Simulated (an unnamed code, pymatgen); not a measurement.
**Li2Cu: calculated diffraction lines**

Space group I4/mcm (no. 140), a = 6.2200 Å, c = 4.9511 Å.

| site | atom | x | y | z |
| --- | --- | --- | --- | --- |
| 4a | Cu | 0 | 0 | 1/4 |
| 8h | Li | 0.1669 | 0.3331 | 0 |

A made-up structure: cell and coordinates come from a PBE relaxation of a made-up starting structure.

Q: Which lines appear with X-rays of λ = 0.5 Å between 2° and 30°, and how strong are they (the 25 strongest lines; isotropic B of 0.41 Å² (Cu) and 0.72 Å² (Li))?

```tsv
2θ (°)	d (Å)	I	hkl
6.517	4.3982	100.0	110
9.222	3.1100	40.3	200
11.592	2.4755	9.4	002
13.055	2.1991	19.9	220
13.310	2.1573	37.6	112
14.604	1.9669	30.6	310
14.832	1.9368	29.3	202
17.493	1.6441	13.9	222
18.503	1.5550	5.3	400
18.685	1.5400	20.6	312
19.637	1.4661	3.7	330
20.710	1.3908	9.1	420
21.889	1.3168	7.9	402
22.862	1.2614	7.7	332
23.653	1.2198	4.8	510
23.797	1.2126	9.4	422
24.224	1.1915	4.4	114
25.111	1.1500	3.5	204
26.415	1.0942	7.1	512
26.803	1.0786	3.4	224
27.108	1.0667	3.4	530
27.613	1.0476	6.3	314
28.811	1.0049	2.2	442
29.453	0.9835	1.8	620
29.570	0.9796	3.6	532
```

The strongest lines are 110 at 6.52°, 200 at 9.22° and 112 at 13.31°. These are simulated lines (pymatgen; kinematic powder X-ray diffraction, neutral independent atoms without anomalous dispersion, Lorentz-polarisation factor of an unpolarised beam without monochromator).

Intensity goes as |F|² × multiplicity × Lorentz-polarisation factor, with F = Σ f exp(−B s²) × Σ exp 2πi(hx + ky + lz) over the elements, s = sin θ/λ (f in electrons):

| hkl | s (Å⁻¹) | Cu: f·T × phase sum | Li: f·T × phase sum | abs F | m | LP | I |
| --- | --- | --- | --- | --- | --- | --- | --- |
| 110 | 0.114 | 26.49 × (4.00) | 2.09 × (-1.99) | 101.8 | 4 | 616.0 | 100.0 |
| 002 | 0.202 | 23.09 × (-4.00) | 1.68 × (8.00) | 79.0 | 2 | 193.1 | 9.4 |
| 420 | 0.360 | 16.88 × (4.00) | 1.26 × (1.99) | 70.0 | 8 | 59.0 | 9.1 |

For 110, |F| is 83 % of what all atoms in phase would give; for 420 it is 90 %.

What the underlying runs cost (Li2Cu), all on 4 threads of Arm Neoverse V2, shared host:

| program | run | level | atoms | k-mesh | cutoff | wall time |
| --- | --- | --- | --- | --- | --- | --- |
| pymatgen | X-ray powder pattern | – | – | – | – | 1.1 s |
| unnamed code | cell relaxation | PBE, spin-polarised | 6 | 7×7×7 | 420 eV | 21 s |

[Logs are printed without paths, hosts, clocks, repeated set-up lines and the standing remarks that a program may print on its own settings, such as how far it seeks lower states.]

[A formula made up here can match a known compound.]
